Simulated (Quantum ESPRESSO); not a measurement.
## Mn3ZnN: parallel and opposed starts

Aim: find out which collinear order of Mn3ZnN costs least.

Program: Quantum ESPRESSO 7.5. Level of theory: PBEsol; plane waves with GBRV 1.5 PBEsol potentials, no spin-orbit coupling. Results are calculated unless marked as measured.

## 1. Set-up

It takes space group Pm-3m (No. 221, cubic). The conventional cell has a = 3.902 Å, b = 3.902 Å, c = 3.902 Å, α = 90.00°, β = 90.00°, γ = 90.00°. Nearest to Mn lie 2 N at 1.95 Å. Zn has 12 Mn at 2.76 Å nearest. Nearest to N lie 6 Mn at 1.95 Å. Farther neighbours and most contacts between anions are not listed.

The cell comes from the Crystallography Open Database.

## 2. Run 1 (ferro +++)

The signs are those of the starting moments on the seeded atoms, the atoms that are given a moment.

Input file pw.in:

```
&CONTROL
  calculation = 'scf'
  prefix = 'pwscf'
  outdir = './tmp'
  pseudo_dir = './pseudo'
  disk_io = 'nowf'
/
&SYSTEM
  ibrav = 0
  nat = 5
  ntyp = 3
  ecutwfc = 40
  ecutrho = 280
  nbnd = 51
  occupations = 'smearing'
  smearing = 'fd'
  degauss = 0.00734986
  nspin = 2
  starting_magnetization(1) = 0.2333
  starting_magnetization(2) = 0
  starting_magnetization(3) = 0
/
&ELECTRONS
  conv_thr = 1d-08
  electron_maxstep = 150
  mixing_beta = 0.3
/
ATOMIC_SPECIES
Mn     54.9380 mn_pbesol_v1.5.uspp.F.UPF
Zn     65.3800 zn_pbesol_v1.uspp.F.UPF
N      14.0070 n_pbesol_v1.2.uspp.F.UPF
CELL_PARAMETERS angstrom
   3.9020000000    0.0000000000    0.0000000000
   0.0000000000    3.9020000000    0.0000000000
   0.0000000000    0.0000000000    3.9020000000
ATOMIC_POSITIONS crystal
Mn      0.0000000000    0.5000000000    0.5000000000
Mn      0.5000000000    0.0000000000    0.5000000000
Mn      0.5000000000    0.5000000000    0.0000000000
Zn      0.0000000000    0.0000000000    0.0000000000
N       0.5000000000    0.5000000000    0.5000000000
K_POINTS automatic
6 6 6 0 0 0
```

Run with:

```console
OMP_NUM_THREADS=1 mpirun -n 4 pw.x -nk 4 -in pw.in > pw.out
```

What it wrote:

```text
Program PWSCF v.7.5 starts

     Message from routine setup:
     using ibrav=0 with symmetry is DISCOURAGED, use correct ibrav instead

     K-points division:     npool     =       4
     Subspace diagonalization in iterative solution of the eigenvalue problem:

     G-vector sticks info
     --------------------
     sticks:   dense  smooth     PW     G-vecs:    dense   smooth      PW
     Sum        1201     681    221                31559    13613    2373

     Using Slab Decomposition

     bravais-lattice index     =            0
     lattice parameter (alat)  =       7.3737  a.u.
     unit-cell volume          =     400.9206 (a.u.)^3
     number of atoms/cell      =            5
     number of atomic types    =            3
     number of electrons       =        70.00
     number of Kohn-Sham states=           51
     kinetic-energy cutoff     =      40.0000  Ry
     charge density cutoff     =     280.0000  Ry
     scf convergence threshold =      1.0E-08
     mixing beta               =       0.3000
     number of iterations used =            8  plain     mixing
     Exchange-correlation= SLA  PW   PSX  PSC
                           (   1   4  10   8   0   0   0)

     celldm(1)=   7.373711  celldm(2)=   0.000000  celldm(3)=   0.000000
     celldm(4)=   0.000000  celldm(5)=   0.000000  celldm(6)=   0.000000

     crystal axes: (cart. coord. in units of alat)
               a(1) = (   1.000000   0.000000   0.000000 )
               a(2) = (   0.000000   1.000000   0.000000 )
               a(3) = (   0.000000   0.000000   1.000000 )

     reciprocal axes: (cart. coord. in units 2 pi/alat)
               b(1) = (  1.000000  0.000000  0.000000 )
               b(2) = (  0.000000  1.000000  0.000000 )
               b(3) = (  0.000000  0.000000  1.000000 )

     PseudoPot. # 1 for Mn read from file:
     mn_pbesol_v1.5.uspp.F.UPF
     Pseudo is Ultrasoft + core correction, Zval = 15.0
     Generated by new atomic code, or converted to UPF format
     Using radial grid of  859 points,  6 beta functions with:
                l(1) =   0
                l(2) =   0
                l(3) =   1
                l(4) =   1
                l(5) =   2
                l(6) =   2
     Q(r) pseudized with  8 coefficients,  rinner =    0.950   0.950   0.950
                                                       0.950   0.950

     PseudoPot. # 2 for Zn read from file:
     zn_pbesol_v1.uspp.F.UPF
     Pseudo is Ultrasoft, Zval = 20.0
     Generated by new atomic code, or converted to UPF format
     Using radial grid of  943 points,  6 beta functions with:
                l(1) =   0
                l(2) =   0
                l(3) =   1
                l(4) =   1
                l(5) =   2
                l(6) =   2
     Q(r) pseudized with  8 coefficients,  rinner =    1.100   1.100   1.100
                                                       1.100   1.100

     PseudoPot. # 3 for N  read from file:
     n_pbesol_v1.2.uspp.F.UPF
     Pseudo is Ultrasoft + core correction, Zval =  5.0
     Generated by new atomic code, or converted to UPF format
     Using radial grid of  729 points,  4 beta functions with:
                l(1) =   0
                l(2) =   0
                l(3) =   1
                l(4) =   1
     Q(r) pseudized with  8 coefficients,  rinner =    0.900   0.900   0.900

     atomic species   valence    mass     pseudopotential
     Mn               15.00    54.93800     Mn( 1.00)
     Zn               20.00    65.38000     Zn( 1.00)
     N                 5.00    14.00700     N ( 1.00)

     Starting magnetic structure
     atomic species   magnetization
     Mn              0.233
     Zn              0.000
     N               0.000

     48 Sym. Ops., with inversion, found

   Cartesian axes

     site n.     atom                  positions (alat units)
         1        Mn     tau(   1) = (   0.0000000   0.5000000   0.5000000  )
         2        Mn     tau(   2) = (   0.5000000   0.0000000   0.5000000  )
         3        Mn     tau(   3) = (   0.5000000   0.5000000   0.0000000  )
         4        Zn     tau(   4) = (   0.0000000   0.0000000   0.0000000  )
         5        N      tau(   5) = (   0.5000000   0.5000000   0.5000000  )

     number of k points=    20  Fermi-Dirac smearing, width (Ry)=  0.0073
                       cart. coord. in units 2pi/alat
        k(    1) = (   0.0000000   0.0000000   0.0000000), wk =   0.0046296
        k(    2) = (   0.0000000   0.0000000   0.1666667), wk =   0.0277778
        k(    3) = (   0.0000000   0.0000000   0.3333333), wk =   0.0277778
        k(    4) = (   0.0000000   0.0000000  -0.5000000), wk =   0.0138889
        k(    5) = (   0.0000000   0.1666667   0.1666667), wk =   0.0555556
        [... 15 further k-points ...]

     Dense  grid:    31559 G-vectors     FFT dimensions: (  40,  40,  40)

     Smooth grid:    13613 G-vectors     FFT dimensions: (  30,  30,  30)

     Check: negative core charge=   -0.000057
     Generating pointlists ...
     new r_m :   0.2063 (alat units)  1.5208 (a.u.) for type    1
     new r_m :   0.2917 (alat units)  2.1508 (a.u.) for type    2
     new r_m :   0.2063 (alat units)  1.5208 (a.u.) for type    3

     Initial potential from superposition of free atoms

     starting charge      68.4996, renormalised to      70.0000
     Starting wfcs are   56 randomized atomic wfcs

     Self-consistent Calculation

     iteration #  1     ecut=    40.00 Ry     beta= 0.30
     Davidson diagonalization with overlap
     ethr =  1.00E-02,  avg # of iterations =  3.3

     total energy              =   -1106.72235026 Ry
     estimated scf accuracy    <      19.38345031 Ry

     total magnetization       =     7.80 Bohr mag/cell
     absolute magnetization    =     8.01 Bohr mag/cell

     iteration #  2     ecut=    40.00 Ry     beta= 0.30
     Davidson diagonalization with overlap
     ethr =  1.00E-02,  avg # of iterations =  2.2

     total energy              =   -1114.25244099 Ry
     estimated scf accuracy    <       9.81251783 Ry

     total magnetization       =     6.54 Bohr mag/cell
     absolute magnetization    =     6.98 Bohr mag/cell

     iteration #  3     ecut=    40.00 Ry     beta= 0.30
     Davidson diagonalization with overlap
     ethr =  1.00E-02,  avg # of iterations =  1.9

     total energy              =   -1114.68599663 Ry
     estimated scf accuracy    <       1.52203149 Ry

     total magnetization       =     8.14 Bohr mag/cell
     absolute magnetization    =     8.70 Bohr mag/cell

     [... further iterations left out ...]

     iteration # 13     ecut=    40.00 Ry     beta= 0.30
     Davidson diagonalization with overlap
     ethr =  1.28E-07,  avg # of iterations =  2.1

     total energy              =   -1114.64541266 Ry
     estimated scf accuracy    <       0.00001980 Ry

     total magnetization       =     7.32 Bohr mag/cell
     absolute magnetization    =     7.96 Bohr mag/cell

     iteration # 14     ecut=    40.00 Ry     beta= 0.30
     Davidson diagonalization with overlap
     ethr =  2.83E-08,  avg # of iterations =  2.5

     total energy              =   -1114.64543792 Ry
     estimated scf accuracy    <       0.00000568 Ry

     total magnetization       =     7.26 Bohr mag/cell
     absolute magnetization    =     7.90 Bohr mag/cell

     iteration # 15     ecut=    40.00 Ry     beta= 0.30
     Davidson diagonalization with overlap
     ethr =  8.12E-09,  avg # of iterations =  2.0

     total energy              =   -1114.64543965 Ry
     estimated scf accuracy    <       0.00000009 Ry

     total magnetization       =     7.25 Bohr mag/cell
     absolute magnetization    =     7.89 Bohr mag/cell

     iteration # 16     ecut=    40.00 Ry     beta= 0.30
     Davidson diagonalization with overlap
     ethr =  1.30E-10,  avg # of iterations =  2.5

     Magnetic moment per site  (integrated on atomic sphere of radius R)
     atom   1 (R=0.206)  charge= 12.0137  magn=  2.1750
     atom   2 (R=0.206)  charge= 12.0137  magn=  2.1750
     atom   3 (R=0.206)  charge= 12.0137  magn=  2.1750
     atom   4 (R=0.292)  charge= 18.9351  magn= -0.0899
     atom   5 (R=0.206)  charge=  4.2779  magn= -0.1090

     End of self-consistent calculation

     [... lines left out ...]
     the Fermi energy is    15.4899 ev

!    total energy              =   -1114.64544022 Ry
     estimated scf accuracy    <          4.4E-09 Ry
     smearing contrib. (-TS)   =      -0.01399930 Ry
     internal energy E=F+TS    =   -1114.63144092 Ry

     The total energy is F=E-TS. E is the sum of the following terms:
     one-electron contribution =    -645.85280285 Ry
     hartree contribution      =     356.99788492 Ry
     xc contribution           =    -126.05740649 Ry
     ewald contribution        =    -699.71911651 Ry

     total magnetization       =     7.26 Bohr mag/cell
     absolute magnetization    =     7.90 Bohr mag/cell

     convergence has been achieved in  16 iterations

=------------------------------------------------------------------------------=
   JOB DONE.
=------------------------------------------------------------------------------=
```

It took 23 s on 4 MPI ranks of Arm Neoverse V2, shared host; peak memory 0.43 GiB; 90 s of CPU time.

Spin moment in the atom's sphere by atom:

| atom | spin moment in the atom's sphere (μB) |
| --- | --- |
| Mn1 | 2.17 |
| Mn2 | 2.17 |
| Mn3 | 2.17 |
| Zn4 | -0.09 |
| N5 | -0.11 |

Read from the output:

| Property | Result |
| --- | --- |
| smearing term TS | 0.1905 eV |
| magnetization | 7.257 μB |
| absolute magnetization | 7.899 μB |
| final state | ferromagnetic |

## 3. Run 2 (ferri ++−)

Input file pw.in:

```
&CONTROL
  calculation = 'scf'
  prefix = 'pwscf'
  outdir = './tmp'
  pseudo_dir = './pseudo'
  disk_io = 'nowf'
/
&SYSTEM
  ibrav = 0
  nat = 5
  ntyp = 4
  ecutwfc = 40
  ecutrho = 280
  nbnd = 47
  occupations = 'smearing'
  smearing = 'fd'
  degauss = 0.00734986
  nspin = 2
  starting_magnetization(1) = 0.2333
  starting_magnetization(2) = -0.2333
  starting_magnetization(3) = 0
  starting_magnetization(4) = 0
/
&ELECTRONS
  conv_thr = 1d-08
  electron_maxstep = 150
  mixing_beta = 0.3
/
ATOMIC_SPECIES
Mn1    54.9380 mn_pbesol_v1.5.uspp.F.UPF
Mn2    54.9380 mn_pbesol_v1.5.uspp.F.UPF
Zn     65.3800 zn_pbesol_v1.uspp.F.UPF
N      14.0070 n_pbesol_v1.2.uspp.F.UPF
CELL_PARAMETERS angstrom
   3.9020000000    0.0000000000    0.0000000000
   0.0000000000    3.9020000000    0.0000000000
   0.0000000000    0.0000000000    3.9020000000
ATOMIC_POSITIONS crystal
Mn1     0.0000000000    0.5000000000    0.5000000000
Mn1     0.5000000000    0.0000000000    0.5000000000
Mn2     0.5000000000    0.5000000000    0.0000000000
Zn      0.0000000000    0.0000000000    0.0000000000
N       0.5000000000    0.5000000000    0.5000000000
K_POINTS automatic
6 6 6 0 0 0
```

What it wrote:

```text
[banner, memory and clock lines left out]
Program PWSCF v.7.5 starts

     Message from routine setup:
     using ibrav=0 with symmetry is DISCOURAGED, use correct ibrav instead

     bravais-lattice index     =            0
     lattice parameter (alat)  =       7.3737  a.u.
     unit-cell volume          =     400.9206 (a.u.)^3
     number of atoms/cell      =            5
     number of atomic types    =            4
     number of electrons       =        70.00
     number of Kohn-Sham states=           47
     kinetic-energy cutoff     =      40.0000  Ry
     charge density cutoff     =     280.0000  Ry
     scf convergence threshold =      1.0E-08
     mixing beta               =       0.3000
     number of iterations used =            8  plain     mixing
     Exchange-correlation= SLA  PW   PSX  PSC
                           (   1   4  10   8   0   0   0)

     celldm(1)=   7.373711  celldm(2)=   0.000000  celldm(3)=   0.000000
     celldm(4)=   0.000000  celldm(5)=   0.000000  celldm(6)=   0.000000

     crystal axes: (cart. coord. in units of alat)
               a(1) = (   1.000000   0.000000   0.000000 )
               a(2) = (   0.000000   1.000000   0.000000 )
               a(3) = (   0.000000   0.000000   1.000000 )

     reciprocal axes: (cart. coord. in units 2 pi/alat)
               b(1) = (  1.000000  0.000000  0.000000 )
               b(2) = (  0.000000  1.000000  0.000000 )
               b(3) = (  0.000000  0.000000  1.000000 )

     PseudoPot. # 1 for Mn read from file:
     mn_pbesol_v1.5.uspp.F.UPF
     Pseudo is Ultrasoft + core correction, Zval = 15.0

     PseudoPot. # 2 for Mn read from file:
     mn_pbesol_v1.5.uspp.F.UPF
     Pseudo is Ultrasoft + core correction, Zval = 15.0

     PseudoPot. # 3 for Zn read from file:
     zn_pbesol_v1.uspp.F.UPF
     Pseudo is Ultrasoft, Zval = 20.0

     PseudoPot. # 4 for N  read from file:
     n_pbesol_v1.2.uspp.F.UPF
     Pseudo is Ultrasoft + core correction, Zval =  5.0

     atomic species   valence    mass     pseudopotential
     Mn1              15.00    54.93800     Mn( 1.00)
     Mn2              15.00    54.93800     Mn( 1.00)
     Zn               20.00    65.38000     Zn( 1.00)
     N                 5.00    14.00700     N ( 1.00)

     Starting magnetic structure
     atomic species   magnetization
     Mn1             0.233
     Mn2            -0.233
     Zn              0.000
     N               0.000

     16 Sym. Ops., with inversion, found

   Cartesian axes

     site n.     atom                  positions (alat units)
         1        Mn1    tau(   1) = (   0.0000000   0.5000000   0.5000000  )
         2        Mn1    tau(   2) = (   0.5000000   0.0000000   0.5000000  )
         3        Mn2    tau(   3) = (   0.5000000   0.5000000   0.0000000  )
         4        Zn     tau(   4) = (   0.0000000   0.0000000   0.0000000  )
         5        N      tau(   5) = (   0.5000000   0.5000000   0.5000000  )

     number of k points=    40  Fermi-Dirac smearing, width (Ry)=  0.0073
                       cart. coord. in units 2pi/alat
        k(    1) = (   0.0000000   0.0000000   0.0000000), wk =   0.0046296
        k(    2) = (   0.0000000   0.0000000   0.1666667), wk =   0.0092593
        k(    3) = (   0.0000000   0.0000000   0.3333333), wk =   0.0092593
        k(    4) = (   0.0000000   0.0000000  -0.5000000), wk =   0.0046296
        k(    5) = (   0.0000000   0.1666667   0.1666667), wk =   0.0370370
        [... 35 further k-points ...]

     Dense  grid:    31559 G-vectors     FFT dimensions: (  40,  40,  40)

     Smooth grid:    13613 G-vectors     FFT dimensions: (  30,  30,  30)

     Check: negative core charge=   -0.000057
     Generating pointlists ...
     new r_m :   0.2063 (alat units)  1.5208 (a.u.) for type    1
     new r_m :   0.2063 (alat units)  1.5208 (a.u.) for type    2
     new r_m :   0.2917 (alat units)  2.1508 (a.u.) for type    3
     new r_m :   0.2063 (alat units)  1.5208 (a.u.) for type    4

     Initial potential from superposition of free atoms

     starting charge      68.4996, renormalised to      70.0000
     Starting wfcs are   56 randomized atomic wfcs

     Self-consistent Calculation

     iteration #  1     ecut=    40.00 Ry     beta= 0.30
     Davidson diagonalization with overlap
     ethr =  1.00E-02,  avg # of iterations =  2.0

     total energy              =   -1107.87699095 Ry
     estimated scf accuracy    <      17.07916673 Ry

     total magnetization       =     2.48 Bohr mag/cell
     absolute magnetization    =     8.13 Bohr mag/cell

     iteration #  2     ecut=    40.00 Ry     beta= 0.30
     Davidson diagonalization with overlap
     ethr =  1.00E-02,  avg # of iterations =  2.6

     total energy              =   -1114.18994423 Ry
     estimated scf accuracy    <       8.43974488 Ry

     total magnetization       =     2.00 Bohr mag/cell
     absolute magnetization    =     7.58 Bohr mag/cell

     [... further iterations left out ...]

     iteration # 22     ecut=    40.00 Ry     beta= 0.30
     Davidson diagonalization with overlap
     ethr =  4.01E-11,  avg # of iterations =  2.0

     total energy              =   -1114.65304049 Ry
     estimated scf accuracy    <       0.00000001 Ry

     total magnetization       =     1.20 Bohr mag/cell
     absolute magnetization    =     7.49 Bohr mag/cell

     iteration # 23     ecut=    40.00 Ry     beta= 0.30
     Davidson diagonalization with overlap
     ethr =  2.13E-11,  avg # of iterations =  2.7

     Magnetic moment per site  (integrated on atomic sphere of radius R)
     atom   1 (R=0.206)  charge= 11.9988  magn=  1.8248
     atom   2 (R=0.206)  charge= 11.9988  magn=  1.8248
     atom   3 (R=0.206)  charge= 11.9984  magn= -2.4971
     atom   4 (R=0.292)  charge= 18.9407  magn= -0.0344
     atom   5 (R=0.206)  charge=  4.2881  magn= -0.0269

     End of self-consistent calculation

     [... lines left out ...]
     the Fermi energy is    15.4313 ev

!    total energy              =   -1114.65304055 Ry
     estimated scf accuracy    <          3.7E-09 Ry
     smearing contrib. (-TS)   =      -0.01224935 Ry
     internal energy E=F+TS    =   -1114.64079119 Ry

     The total energy is F=E-TS. E is the sum of the following terms:
     one-electron contribution =    -645.60833283 Ry
     hartree contribution      =     356.67441323 Ry
     xc contribution           =    -125.98775508 Ry
     ewald contribution        =    -699.71911651 Ry

     total magnetization       =     1.20 Bohr mag/cell
     absolute magnetization    =     7.49 Bohr mag/cell

     convergence has been achieved in  23 iterations
```

Wall time 54 s (4 MPI ranks); peak memory 0.47 GiB.

Spin moment in the atom's sphere by atom:

| atom | spin moment in the atom's sphere (μB) |
| --- | --- |
| Mn1 | 1.82 |
| Mn2 | 1.82 |
| Mn3 | -2.50 |
| Zn4 | -0.03 |
| N5 | -0.03 |

Read from the output:

- smearing term TS: 0.1667 eV
- magnetization: 1.203 μB
- absolute magnetization: 7.488 μB
- final state: ferrimagnetic

## 4. Run 3, typed as no spin polarisation

Input file pw.in:

```
&CONTROL
  calculation = 'scf'
  prefix = 'pwscf'
  outdir = './tmp'
  pseudo_dir = './pseudo'
  disk_io = 'nowf'
/
&SYSTEM
  ibrav = 0
  nat = 5
  ntyp = 3
  ecutwfc = 40
  ecutrho = 280
  nbnd = 45
  occupations = 'smearing'
  smearing = 'fd'
  degauss = 0.00734986
/
&ELECTRONS
  conv_thr = 1d-08
  electron_maxstep = 150
  mixing_beta = 0.3
/
ATOMIC_SPECIES
Mn     54.9380 mn_pbesol_v1.5.uspp.F.UPF
Zn     65.3800 zn_pbesol_v1.uspp.F.UPF
N      14.0070 n_pbesol_v1.2.uspp.F.UPF
CELL_PARAMETERS angstrom
   3.9020000000    0.0000000000    0.0000000000
   0.0000000000    3.9020000000    0.0000000000
   0.0000000000    0.0000000000    3.9020000000
ATOMIC_POSITIONS crystal
Mn      0.0000000000    0.5000000000    0.5000000000
Mn      0.5000000000    0.0000000000    0.5000000000
Mn      0.5000000000    0.5000000000    0.0000000000
Zn      0.0000000000    0.0000000000    0.0000000000
N       0.5000000000    0.5000000000    0.5000000000
K_POINTS automatic
6 6 6 0 0 0
```

What it wrote:

```text
     [... lines left out ...]
Program PWSCF v.7.5 starts
     [... lines left out ...]
     number of atoms/cell      =            5
     [... lines left out ...]
     number of electrons       =        70.00
     number of Kohn-Sham states=           45
     kinetic-energy cutoff     =      40.0000  Ry
     charge density cutoff     =     280.0000  Ry
     scf convergence threshold =      1.0E-08
     [... lines left out ...]
     48 Sym. Ops., with inversion, found
     [... lines left out ...]
     number of k points=    20  Fermi-Dirac smearing, width (Ry)=  0.0073
     [... lines left out ...]
     iteration # 13     ecut=    40.00 Ry     beta= 0.30
     [... lines left out ...]
     the Fermi energy is    15.1236 ev
!    total energy              =   -1114.59717027 Ry
     estimated scf accuracy    <          2.0E-09 Ry
     smearing contrib. (-TS)   =      -0.02216633 Ry
     [... lines left out ...]
     convergence has been achieved in  13 iterations
```

The job ended after 8.8 s (4 MPI ranks; peak memory 0.36 GiB).

This step gave:

```yaml
smearing_term_ts: 0.3016 eV
final_state: non-magnetic (no spin polarisation)
```

(Continued in part 2 of 2.)

[Logs and program files are shortened in this print: banners, set-up blocks, solver, clock and traceback lines can be left out without a mark of their own.]

[Logs are printed without paths, hosts, clocks, repeated set-up lines and the standing remarks that a program may print on its own settings, such as how far it seeks lower states.]

[Hosts, paths, dates, database ids (printed as entryN), source tags and the programs' standing remarks are cut or masked in the printed files.]

[Where a cell is said to come from a database of computed structures, the database is the Materials Project.]
